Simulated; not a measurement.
# Random rock-salt alloy of LiF and LiH (64 atoms): cheaper and dearer calculations compared, part 2 of 3

Aim: see how far forces, energy, pressure and gap of random rock-salt alloy of LiF and LiH (64 atoms) move when the settings change, and what each change costs. A setting counts as converged where the r.m.s. difference of forces stays under 1 % of the r.m.s. force.

Kohn-Sham DFT, PBE, PAW (set soft_2), plane waves.

The cell: 32 Li, 24 H and 8 F. The host structure and its lattice constant were typed by rule, without a check against the phase diagram. Only the Γ point is sampled in the main run, in a cell whose shortest periodic width is 8 Å.

So far. Step 3 (K-mesh 2×2×2): Forces differ from the reference by 17 meV/Å r.m.s., 22 % of their size, far over a tolerance of 1 %; the energy by -13 meV/atom, the pressure by -0.51 GPa and the gap by +0.034 eV. This is the tighter run, so the reference isn't converged in this setting (nor is this run shown to be). Step 4 (Own harder PAW set (1050 eV)): Forces differ from the reference by 0.35 meV/Å r.m.s., 0.45 % of their size; the pressure by -0.029 GPa.

## Step 5: Functional PBE0

PBE0 mixes in a quarter of exact exchange at all ranges.

This step: Kohn-Sham DFT, PBE0, PAW (set soft_2), plane waves.

The input, input.yaml:

```yaml
crystal:
  lattice:
    - [8.138, 0.0, 0.0]
    - [0.0, 8.138, 0.0]
    - [0.0, 0.0, 8.138]
  atoms:
    [... the 64 atom lines of step 2 ...]
kpoints:
  mp_grid: { grid: [1, 1, 1] }
hamiltonian:
  xc: pbe0
scf:
  occupations: { method: fixed }
output:
  forces: true
  stress: true
  populations: true
  dos:
    method: { smearing: { sigma: 0.08 } }
    de: 0.1
    projected: { site_lists: { F: [F], H: [H], Li: [Li] } }
  eigenvalues: true
```

Started as:

```sh
$ dft run input.yaml --threads 4 --pin off --max-ram 8192MiB --backend cpu --events-out ev --progress --plain --runs-dir out
```

Numbers of over 12 decimals in the logs are rounded to 6 here.

Log:

```text
Warning: output.stress: scf.convergence.dr2_threshold = 1e-7 eV (the SCF's general default) is looser than the 1.6e-9 eV advised for a printed stress (1e-10 eV for each atom of the cell: 64, of which 16 are counted). What an SCF threshold leaves in a stress goes as its square root, and in the free energy as the threshold itself, and one threshold admits the most on a small cell: [...]
Warning: output.stress: scf.exx.energy_threshold = 1e-6 eV is looser than the 1.6e-7 eV advised for a stress under a hybrid functional (1e-8 eV for each atom of the cell: 64, of which 16 are counted). Every SCF of the exchange loop can meet its threshold on dr2 while the loop round them stops early: [...]
[...]
davidson cushion auto → on  (no smearing: the cushion is to keep the highest requested band from converging to the state above it; pin scf.eigensolver.cushion to override)
Crystal: 64 atoms, lattice volume = 538.956 Å³
Basis set: ecut = 420 eV, 10443 PW (Γ), exchange–correlation on 120×120×120 points (8 copies of the dense FFT grid, shifted against one another)
Bands: 152, of which v1, the nominal top of the filled ones, is band 88 counted from 1 (87 counted from 0)
Symmetry: 1 space group operations
[...]
k-points: 1
[...]
SCF iter   1: F=—  HF=-13440.914133 eV  |F-HF|=—  |Δ(HF+E_count)|=         —  Δρ=2.37e-3  dr2=3.91e-2  ethr=1.77e-3  ⟨swp⟩=10.0  Hψ=1062  notcnv=0  reapply=1
[...]
SCF iter   3: F=-13440.908451 eV  HF=-13440.908936 eV  |F-HF|=4.85e-4  |Δ(HF+E_count)|=   3.45e-4  Δρ=5.87e-4  dr2=1.49e-3  ethr=3.73e-6  ⟨swp⟩=4.0  Hψ=418  notcnv=0
SCF 1 stopped early in 3 iterations: F = -13440.908451 eV  dr2 = 1.49e-3
[...]
Exchange kernel: α = 0.2500, full range, Wigner–Seitz truncation, v(0) = 2269.7511 eV·Å³, q-mesh 1×1×1, nearest image of the exchange supercell L = 8.14 Å, pair-density grid 40×40×40, without the augmentation charges, whose exchange is taken in its separable form (sized by the pseudopotential files, 54×54×54 at the most)
Frozen-core exchange: fock
SCF iter   1: F=—  HF=-13446.046869 eV  |F-HF|=—  |Δ(HF+E_count)|=         —  Δρ=4.45e-3  dr2=1.10e-1  ethr=8.49e-6  ⟨swp⟩=8.0  Hψ=705  notcnv=0
[...]
SCF iter   5: F=—  HF=-13446.058902 eV  |F-HF|=—  |Δ(HF+E_count)|=   1.23e-3  Δρ=3.26e-4  dr2=4.33e-4  ethr=3.17e-7  ⟨swp⟩=4.0  Hψ=444  notcnv=0
SCF iter   6: F=-13446.058797 eV  HF=-13446.058782 eV  |F-HF|=1.43e-5  |Δ(HF+E_count)|=   1.19e-4  Δρ=5.01e-5  dr2=1.08e-5  ethr=2.23e-7  ⟨swp⟩=3.0  Hψ=378  notcnv=0
SCF 2 stopped early in 6 iterations: F = -13446.058797 eV  dr2 = 1.08e-5
  Residual-converged pass: ⟨swp⟩=4.0  Hψ=360  notcnv=0  max |occ|·‖R‖ = 6.4e-6 eV (tolerance 6.7e-6 eV)  dr2=1.09e-5  dr2_onsite=1.07e-6  max |Δocc| = 0.0e0
[...]
hybrid outer 1: dexx = +5.064e-2 eV, tail = 6.98e-5 eV
[...]
Frozen-core exchange: fock
SCF iter   1: F=—  HF=-13446.059522 eV  |F-HF|=—  |Δ(HF+E_count)|=         —  Δρ=3.05e-5  dr2=4.83e-6  ethr=1.98e-7  ⟨swp⟩=4.0  Hψ=366  notcnv=0
[...]
SCF iter   4: F=-13446.059523 eV  HF=-13446.059523 eV  |F-HF|=4.24e-10  |Δ(HF+E_count)|=   8.08e-8  Δρ=1.95e-6  dr2=7.19e-9  ethr=7.45e-11  ⟨swp⟩=4.0  Hψ=435  notcnv=0
SCF 3 converged in 4 iterations: F = -13446.059523 eV  dr2 = 7.19e-9
[...]
hybrid outer 2: dexx = +1.492e-6 eV, tail = 3.10e-8 eV, Δε = 2.53e-3 eV (about 6.00e-5 eV left of the loop's levels), ΔF = 2.30e-3 eV/Å (tail 2.28e-4)
hybrid SCF converged: 2 outer / 10 inner (+3 warm-up), last move |dexx| = 1.49e-6 eV, tail = 3.10e-8 eV
Stability not checked: this state was not tested for a lower state beside it, because the functional holds exact exchange (a hybrid, or Hartree-Fock), whose exchange loop this test does not read (fock_operator; see scf.lower_state_search)
Free energy (F): -13446.059523 eV
Frozen-core exchange: fock
[...]
Internal energy: -13446.059523 eV  (E = F + TS)
E sigma→0 (E₀):  -13446.059523 eV
Fermi energy:    0.251292 eV
[...]
Σ components = -13446.059523   (vs F -13446.059523, Δ=0.00e0)
--- Forces (eV/Å), atoms counted from 1 ---
  atom   1  Li     0.06097243    -0.01287776    -0.05124707
  atom   2  H     -0.01205996     0.00106784     0.05997462
  atom   3  Li     0.01986008     0.15940973     0.10881916
  atom   4  F      0.06151135    -0.06970978     0.01242804
[...]
atom  64  H     -0.05467632     0.03787729    -0.08780105
  max |Σ_I F_I| component: 1.41e-4 eV/Å
--- Stress (GPa, compression-positive) ---
       -1.416779       0.013034      -0.000592
        0.013034      -1.660062      -0.052642
       -0.000592      -0.052642      -1.387137
  P = ⅓ Tr σ = -1.4880 GPa (-14.880 kbar)
--- Band table (eV) ---
[...]
--- Löwdin populations: 64 sites ---
  site symbol       q [e]
     0     Li      2.3823
     1      H      1.5799
     2     Li      2.2861
[...]
63      H      1.5876
  spilling = 0.007700 (of n_electrons = 176.000000)
```

Run time: 24 s. Hardware: 4 threads of Arm Neoverse V2, shared host; peak memory 1 GiB; 84 s of CPU time.

The program notes that the exchange threshold is loose for the stress and the SCF threshold is loose for the stress.

Forces differ from the reference by 23 meV/Å r.m.s., 30 % of their size; the pressure by -1.1 GPa and the gap by +1.9 eV.

## Step 6: Functional r2SCAN (500 eV)

The meta-GGA r2SCAN uses the kinetic energy density as well as the density and its gradient. Besides, the cutoff goes from 420 to 500 eV.

This step: Kohn-Sham DFT, r2SCAN, PAW (set soft_2), plane waves.

input.yaml, as its differences from that of step 5:

```diff
@@ -10,3 +10,3 @@
 hamiltonian:
-  xc: pbe0
+  xc: r2scan
 scf:
```

Log:

```text
[...]
Crystal: 64 atoms, lattice volume = 538.956 Å³
Basis set: ecut = 500 eV, 13613 PW (Γ), exchange–correlation on 240×240×240 points (64 copies of the dense FFT grid, shifted against one another)
Bands: 152, of which v1, the nominal top of the filled ones, is band 88 counted from 1 (87 counted from 0)
Symmetry: 1 space group operations
[...]
k-points: 1
[...]
SCF iter   1: F=—  HF=-13471.959645 eV  |F-HF|=—  |Δ(HF+E_count)|=         —  Δρ=6.15e-3  dr2=1.91e-1  dr2_τ=2.88e-1  ethr=1.77e-3  ⟨swp⟩=5.0  Hψ=525  notcnv=0  defer=60
[...]
SCF iter   7: F=—  HF=-13473.181789 eV  |F-HF|=—  |Δ(HF+E_count)|=   2.33e-6  Δρ=1.46e-5  dr2=9.12e-7  dr2_τ=3.92e-8  ethr=3.14e-9  ⟨swp⟩=2.0  Hψ=152  notcnv=0  defer=58
SCF iter   8: F=-13473.181789 eV  HF=-13473.181789 eV  |F-HF|=4.55e-9  |Δ(HF+E_count)|=   7.91e-8  Δρ=3.32e-6  dr2=5.89e-8  dr2_τ=1.75e-9  ethr=5.68e-11  ⟨swp⟩=17.0  Hψ=1357  notcnv=0
SCF 1 converged in 8 iterations: F = -13473.181789 eV  dr2 = 5.89e-8
[...]
SCF converged after 8 iterations
Free energy (F): -13473.181789 eV
[...]
Internal energy: -13473.181789 eV  (E = F + TS)
E sigma→0 (E₀):  -13473.181789 eV
Fermi energy:    1.102364 eV
[...]
Σ components = -13473.181789   (vs F -13473.181789, Δ=0.00e0)
--- Forces (eV/Å), atoms counted from 1 ---
  atom   1  Li     0.06134653    -0.01391448    -0.05220868
  atom   2  H     -0.00556746     0.00708838     0.06061359
  atom   3  Li     0.01305859     0.16342562     0.11247115
  atom   4  F      0.06617170    -0.06856075     0.01443327
[...]
atom  64  H     -0.04874003     0.03213044    -0.07394580
  max |Σ_I F_I| component: 3.01e-3 eV/Å
--- Stress (GPa, compression-positive) ---
       -1.337969       0.011736      -0.000882
        0.011736      -1.551071      -0.054429
       -0.000881      -0.054428      -1.297142
  P = ⅓ Tr σ = -1.3954 GPa (-13.954 kbar)
--- Band table (eV) ---
[...]
--- Löwdin populations: 64 sites ---
  site symbol       q [e]
     0     Li      2.3753
     1      H      1.5898
     2     Li      2.2835
[...]
63      H      1.5972
  spilling = 0.007391 (of n_electrons = 176.000000)
```

Run time: 11 s. Hardware: 4 threads; peak memory 1.3 GiB; 40 s of CPU time.

Forces differ from the reference by 25 meV/Å r.m.s., 33 % of their size; the pressure by -0.97 GPa and the gap by +0.66 eV.

## Step 7: Functional HSE06

HSE06 mixes in a quarter of exact exchange at short range, which counters self-interaction, at a higher cost.

This step: Kohn-Sham DFT, HSE06, PAW (set soft_2), plane waves.

input.yaml, as its differences from that of step 6:

```diff
@@ -10,3 +10,3 @@
 hamiltonian:
-  xc: r2scan
+  xc: hse06
 scf:
@@ -18,3 +18,3 @@
   dos:
-    method: { smearing: { sigma: 0.08 } }
+    method: { smearing: { sigma: 0.15 } }
     de: 0.1
```

Log:

```text
[...]
exact exchange: scf.exx.singularity resolves to wigner_seitz, which cuts the screened interaction at the faces of the exchange supercell's Wigner-Seitz cell, so that each pair interacts once, at the shortest of its separations (the periodic images that this leaves out come, [...]
[...]
Crystal: 64 atoms, lattice volume = 538.956 Å³
Basis set: ecut = 420 eV, 10443 PW (Γ), exchange–correlation on 120×120×120 points (8 copies of the dense FFT grid, shifted against one another)
Bands: 152, of which v1, the nominal top of the filled ones, is band 88 counted from 1 (87 counted from 0)
Symmetry: 1 space group operations
[...]
k-points: 1
[...]
SCF iter   1: F=—  HF=-13440.914031 eV  |F-HF|=—  |Δ(HF+E_count)|=         —  Δρ=2.38e-3  dr2=3.92e-2  ethr=1.77e-3  ⟨swp⟩=10.0  Hψ=1062  notcnv=0  reapply=1
[...]
SCF iter   3: F=-13440.908326 eV  HF=-13440.908810 eV  |F-HF|=4.84e-4  |Δ(HF+E_count)|=   3.35e-4  Δρ=5.87e-4  dr2=1.50e-3  ethr=3.74e-6  ⟨swp⟩=4.0  Hψ=418  notcnv=0
SCF 1 stopped early in 3 iterations: F = -13440.908326 eV  dr2 = 1.50e-3
[...]
Exchange kernel: α = 0.2500, screened, ω = 0.2079 Å⁻¹, Wigner–Seitz truncation, v(0) = 789.3984 eV·Å³, q-mesh 1×1×1, nearest image of the exchange supercell L = 8.14 Å, pair-density grid 40×40×40, without the augmentation charges, whose exchange is taken in its separable form (sized by the pseudopotential files, 54×54×54 at the most)
Frozen-core exchange: fock
SCF iter   1: F=—  HF=-13443.860729 eV  |F-HF|=—  |Δ(HF+E_count)|=         —  Δρ=4.79e-3  dr2=1.29e-1  ethr=8.50e-6  ⟨swp⟩=8.0  Hψ=702  notcnv=0
[...]
SCF iter   6: F=—  HF=-13443.855576 eV  |F-HF|=—  |Δ(HF+E_count)|=   9.66e-4  Δρ=2.83e-4  dr2=2.80e-4  ethr=8.71e-9  ⟨swp⟩=5.0  Hψ=538  notcnv=0
SCF iter   7: F=-13443.855472 eV  HF=-13443.855488 eV  |F-HF|=1.66e-5  |Δ(HF+E_count)|=   8.75e-5  Δρ=1.90e-5  dr2=5.60e-6  ethr=8.71e-9  ⟨swp⟩=4.0  Hψ=532  notcnv=0
SCF 2 stopped early in 7 iterations: F = -13443.855472 eV  dr2 = 5.60e-6
[...]
hybrid outer 1: dexx = +3.753e-2 eV, tail = 4.65e-5 eV
[...]
Frozen-core exchange: fock
SCF iter   1: F=—  HF=-13443.856125 eV  |F-HF|=—  |Δ(HF+E_count)|=         —  Δρ=4.17e-5  dr2=6.62e-6  ethr=1.32e-7  ⟨swp⟩=5.0  Hψ=376  notcnv=0
[...]
SCF iter   4: F=-13443.856124 eV  HF=-13443.856124 eV  |F-HF|=5.03e-9  |Δ(HF+E_count)|=   1.14e-8  Δρ=1.27e-6  dr2=5.54e-9  ethr=2.51e-11  ⟨swp⟩=4.0  Hψ=413  notcnv=0
SCF 3 converged in 4 iterations: F = -13443.856124 eV  dr2 = 5.54e-9
[...]
Free energy (F): -13443.856124 eV
Frozen-core exchange: fock
[...]
Internal energy: -13443.856124 eV  (E = F + TS)
E sigma→0 (E₀):  -13443.856124 eV
Fermi energy:    0.642060 eV
[...]
Σ components = -13443.856124   (vs F -13443.856124, Δ=1.82e-12)
--- Forces (eV/Å), atoms counted from 1 ---
  atom   1  Li     0.06115907    -0.01249691    -0.05132806
  atom   2  H     -0.01308137     0.00079674     0.05969407
  atom   3  Li     0.02009259     0.15867341     0.10708251
  atom   4  F      0.06077384    -0.06985835     0.01203077
[...]
atom  64  H     -0.05520459     0.03815229    -0.08826374
  max |Σ_I F_I| component: 6.81e-4 eV/Å
--- Stress (GPa, compression-positive) ---
       -1.440113       0.013168      -0.000874
        0.013168      -1.682989      -0.052573
       -0.000874      -0.052573      -1.409860
  P = ⅓ Tr σ = -1.5110 GPa (-15.110 kbar)
--- Band table (eV) ---
[...]
--- Löwdin populations: 64 sites ---
  site symbol       q [e]
     0     Li      2.3825
     1      H      1.5800
     2     Li      2.2858
[...]
63      H      1.5876
  spilling = 0.007688 (of n_electrons = 176.000000)
```

The job ended after 25 s (4 threads; peak memory 1 GiB; 87 s of CPU time).

Forces differ from the reference by 22 meV/Å r.m.s., 29 % of their size; the pressure by -1.1 GPa and the gap by +1.1 eV.

The run gave:

```
free energy                                      : -13443.8561 eV
free energy per atom                             : -210.0603 eV/atom
SCF cycles                                       : 14
pressure                                         : -1.511 GPa
r.m.s. force component                           : 0.08557 eV/Å
longest force                                    : 0.2896 eV/Å
Fermi energy                                     : 0.6421 eV
gap (highest filled to lowest empty level) : 5.259 eV
spilling of the projection                       : 0.007688
```

Length of the force by element:

| element | coordination | atoms | mean length of the force (eV/Å) | spread | least | most |
| --- | --- | --- | --- | --- | --- | --- |
| F | all | 8 | 0.136 | 0.0343 | 0.086 | 0.198 |
| H | all | 24 | 0.124 | 0.0514 | 0.016 | 0.201 |
| Li | all | 32 | 0.149 | 0.0568 | 0.0328 | 0.290 |

Löwdin charges by element (they lack the spilled electrons, 0.021 e an atom on average):

| element | coordination | atoms | mean charge (e) | spread | least | most |
| --- | --- | --- | --- | --- | --- | --- |
| F | all | 8 | -0.763 | 0.0017 | -0.766 | -0.761 |
| H | all | 24 | -0.585 | 0.0066 | -0.596 | -0.573 |
| Li | all | 32 | 0.671 | 0.0303 | 0.618 | 0.730 |

Charge against the make-up of the first shell:

| F neighbours of Li | atoms | mean charge (e) |
| --- | --- | --- |
| 0 | 4 | 0.621 |
| 1 | 14 | 0.657 |
| 2 | 8 | 0.688 |
| 3 | 6 | 0.718 |

Density of states as counts of states in windows of 1 eV (from the Fermi level), total and the larger projections:

| from (eV) | to (eV) | total | F p | H s | Li s |
| --- | --- | --- | --- | --- | --- |
| -14 | -7 | 0.0 | 0.0 | 0.0 | 0.0 |
| -7 | -6 | 16.5 | 14.3 | 0.7 | 1.3 |
| -6 | -5 | 30.7 | 27.8 | 1.0 | 1.6 |
| -5 | -4 | 2.8 | 1.8 | 0.4 | 0.6 |
| -4 | -3 | 7.7 | 1.2 | 4.0 | 2.4 |
| -3 | -2 | 20.7 | 1.3 | 16.0 | 2.9 |
| -2 | -1 | 7.4 | 0.3 | 6.0 | 0.8 |
| -1 | 0 | 9.1 | 0.0 | 8.5 | 0.4 |
| 0 | 1 | 1.0 | 0.0 | 1.0 | 0.0 |
| 1 | 5 | 0.0 | 0.0 | 0.0 | 0.0 |

With fixed occupations the program's Fermi level is the highest filled level; weight inside the gap is the broadening of levels at its edges.

Between -26 and -14 eV lie 16 more states.

The stored curve holds about 112 of the 176 electrons; the rest, give or take the few that broadening carries across the Fermi level, lie in deeper levels below its range.

The levels nearest the highest filled one (over half full), pooled over k-points and spins:

| level less the highest filled one (eV) | occupation |
| --- | --- |
| -1.11 | 2 |
| -0.769 | 2 |
| -0.429 | 2 |
| -0.220 | 2 |
| -0.127 | 2 |
| 0 | 2 |
| 5.26 | 0 |
| 5.33 | 0 |
| 5.41 | 0 |
| 6.19 | 0 |
| 6.32 | 0 |
| 6.37 | 0 |

## Step 8: Cutoff 250 eV

The basis is cut, and this run measures the price in accuracy. It goes from 420 to 250 eV.

This step: Kohn-Sham DFT, PBE, PAW (set soft_2), plane waves.

input.yaml, the sections that differ from step 7:

```yaml
hamiltonian:
  xc: pbe
output:
  forces: true
  stress: true
  populations: true
  dos:
    method: { smearing: { sigma: 0.1 } }
    de: 0.1
    projected: { site_lists: { F: [F], H: [H], Li: [Li] } }
  eigenvalues: true
basis:
  ecutwfc: "250 eV"
# crystal, kpoints, scf: as in step 7
```

Log:

```text
Warning: basis.ecutwfc = 250 eV is below the records' recommended 420 eV, and the density's cutoff is lower with it unless basis.ecutrho_ratio is high enough to keep the records' density cutoff: compare with a run at a higher cutoff
[...]
Crystal: 64 atoms, lattice volume = 538.956 Å³
Basis set: ecut = 250 eV, 4945 PW (Γ), exchange–correlation on 90×90×90 points (8 copies of the dense FFT grid, shifted against one another)
Bands: 152, of which v1, the nominal top of the filled ones, is band 88 counted from 1 (87 counted from 0)
Symmetry: 1 space group operations
[...]
k-points: 1
[...]
SCF iter   1: F=—  HF=-13418.617239 eV  |F-HF|=—  |Δ(HF+E_count)|=         —  Δρ=4.32e-2  dr2=2.91e0  ethr=1.77e-3  ⟨swp⟩=5.0  Hψ=499  notcnv=0  defer=61
[...]
SCF iter   9: F=-13417.841958 eV  HF=-13417.841958 eV  |F-HF|=8.89e-10  |Δ(HF+E_count)|=   8.00e-8  Δρ=1.40e-6  dr2=7.88e-9  ethr=5.68e-11  ⟨swp⟩=2.0  Hψ=305  notcnv=0
SCF 1 converged in 9 iterations: F = -13417.841958 eV  dr2 = 7.88e-9
[...]
SCF converged after 9 iterations
Free energy (F): -13417.841958 eV
[...]
Internal energy: -13417.841958 eV  (E = F + TS)
E sigma→0 (E₀):  -13417.841958 eV
Fermi energy:    1.438668 eV
[...]
--- Forces (eV/Å), atoms counted from 1 ---
  atom   1  Li     0.05622083    -0.01252392    -0.05063949
  atom   2  H     -0.00780327     0.00205257     0.05450791
  atom   3  Li     0.03561049     0.15093470     0.09513277
  atom   4  F      0.04201180    -0.05995622     0.00867907
  atom   5  Li     0.02260679     0.07240239     0.05269177
  atom   6  H      0.04070445     0.01185741    -0.17067548
  atom   7  Li    -0.04486326     0.08868252     0.09335905
  atom   8  H      0.00194467    -0.14593617    -0.07825486
  atom   9  Li    -0.06836793    -0.02321881    -0.00761424
  atom  10  H      0.01094769    -0.01744939    -0.03621333
  atom  11  Li     0.11885267     0.06594565    -0.00271043
  atom  12  H     -0.03969307    -0.03371104    -0.07529505
  atom  13  Li     0.14161712    -0.03446665     0.01150480
  atom  14  H     -0.06326498     0.03858776     0.17487144
[...]
atom  63  Li     0.14437889    -0.16124049     0.04099332
  atom  64  H     -0.04771724     0.03303465    -0.08603314
  max |Σ_I F_I| component: 8.01e-4 eV/Å
--- Stress (GPa, compression-positive) ---
       -0.791930       0.011635      -0.005050
        0.011635      -1.016875      -0.093664
       -0.005050      -0.093664      -0.666503
  P = ⅓ Tr σ = -0.8251 GPa (-8.251 kbar)
--- Band table (eV) ---
[...]
--- Löwdin populations: 64 sites ---
  site symbol       q [e]
     0     Li      2.3941
     1      H      1.5651
     2     Li      2.2935
[...]
63      H      1.5734
  spilling = 0.007356 (of n_electrons = 176.000000)
```

It took 1.8 s on 4 threads; peak memory 0.39 GiB; 6.1 s of CPU time.

The program notes that the cutoff lies under the one recommended for these potentials.

Forces differ from the reference by 26 meV/Å r.m.s., 34 % of their size, far over a tolerance of 1 %; the energy by +360 meV/atom, the pressure by -0.40 GPa and the gap by -0.023 eV. The setting is coarser than the default on purpose.

## Step 9: What each setting buys

Differences are against the plane-wave reference (Kohn-Sham DFT, PBE, PAW (set soft_2), plane waves), whose r.m.s. force component is 0.0763 eV/Å. Energies are set beside the reference only for runs with its functional, potentials and electron count. The program adds a Pulay correction for the finite basis to its stress, so pressure follows the cutoff otherwise than in a code without one. Times are for 4 threads of Arm Neoverse V2, shared host. The reference's time includes grids, which some other runs skip.

| run | Δ force, r.m.s. (meV/Å) | share of r.m.s. force (%) | Δ energy (meV/atom) | Δ pressure (GPa) | Δ gap (eV) | cycles | time | host memory (GiB) |
| --- | --- | --- | --- | --- | --- | --- | --- | --- |
| reference | - | - | - | - | - | 8 | 2.8 s | 0.57 |
| k-mesh 2×2×2 | 16.9 | 22.1 | -12.9 | -0.506 | 0.0339 | 8 | 17 s | 2.1 |
| own harder PAW set (1050 eV) | 0.346 | 0.454 | - | -0.0289 | -0.0024 | 12 | 11 s | 1.5 |
| functional PBE0 | 22.8 | 29.9 | - | -1.06 | 1.90 | 13 | 24 s | 1.0 |
| functional r2SCAN (500 eV) | 24.8 | 32.5 | - | -0.972 | 0.661 | 8 | 11 s | 1.3 |
| functional HSE06 | 22.0 | 28.9 | - | -1.09 | 1.14 | 14 | 25 s | 1.0 |
| cutoff 250 eV | 25.7 | 33.7 | 360 | -0.401 | -0.0227 | 9 | 1.8 s | 0.39 |

(Continued in part 3 of 3.)

[Logs are printed without paths, hosts, clocks, repeated set-up lines and the standing remarks that a program may print on its own settings, such as how far it seeks lower states.]

[Hosts, paths, dates, database ids (printed as entryN), source tags and the programs' standing remarks are cut or masked in the printed files.]
